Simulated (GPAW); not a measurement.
Computed results, one entry a study.

```cif
data_ga10s
_symmetry_space_group_name_H-M 'P 1'
_symmetry_Int_Tables_number 1
_cell_length_a 9.0000
_cell_length_b 9.0000
_cell_length_c 27.3614
_cell_angle_alpha 90.000
_cell_angle_beta 90.000
_cell_angle_gamma 90.000
_cell_volume 2216.27
loop_
_atom_site_label
_atom_site_type_symbol
_atom_site_fract_x
_atom_site_fract_y
_atom_site_fract_z
_atom_site_occupancy
Ga1 Ga 0.50000 0.50000 0.04660 1
Ga2 Ga 0.50000 0.50000 0.13980 1
Ga3 Ga 0.50000 0.50000 0.23299 1
Ga4 Ga 0.50000 0.50000 0.32619 1
Ga5 Ga 0.50000 0.50000 0.41939 1
S6 S 0.50000 0.50000 0.50000 1
Ga7 Ga 0.50000 0.50000 0.58061 1
Ga8 Ga 0.50000 0.50000 0.67381 1
Ga9 Ga 0.50000 0.50000 0.76701 1
Ga10 Ga 0.50000 0.50000 0.86020 1
Ga11 Ga 0.50000 0.50000 0.95340 1
_calc_subject 'The basis that the transmission of a Ga chain with one S atom in line needs'
_calc_method 'GPAW LCAO, PAW setups; Landauer transmission from Green's functions with principal layers (ASE), zero bias (and 1 further level or step)'
_calc_program 'GPAW 26.7.0'
_calc_settings_of_one_run 'DZP basis, PBE, grid spacing 0.2 Å, smearing width 0.1 eV, energies (-3, 3, 0.075) eV, broadening 0.0001 eV, 1×1×3 SCF mesh, 15 k-points along the leads, period 7.65 Å, temperature 300 K, bias (0.1, 0.2, 0.5, 1, 1.5, 2) V'
_calc_cost '6 runs, 2.1 min in all on 1 thread of Arm Neoverse V2, shared host (the runs of this entry)'
_calc_notes 'The geometry was built from estimated bond lengths and not relaxed, so the numbers describe this model structure. The currents use the zero-bias T(E) throughout, which holds only while the bias is small against the distance to the nearest feature.'
_calc_conductance '1.85 G₀'
_calc_transmission_at_the_fermi_level_mean_of_the_spins '1.89'
_calc_thermopower '-2.79 μV/K'
```

[Logs are printed without paths, hosts, clocks, repeated set-up lines and the standing remarks that a program may print on its own settings, such as how far it seeks lower states.]

[Hosts, paths, dates, database ids (printed as entryN), source tags and the programs' standing remarks are cut or masked in the printed files.]
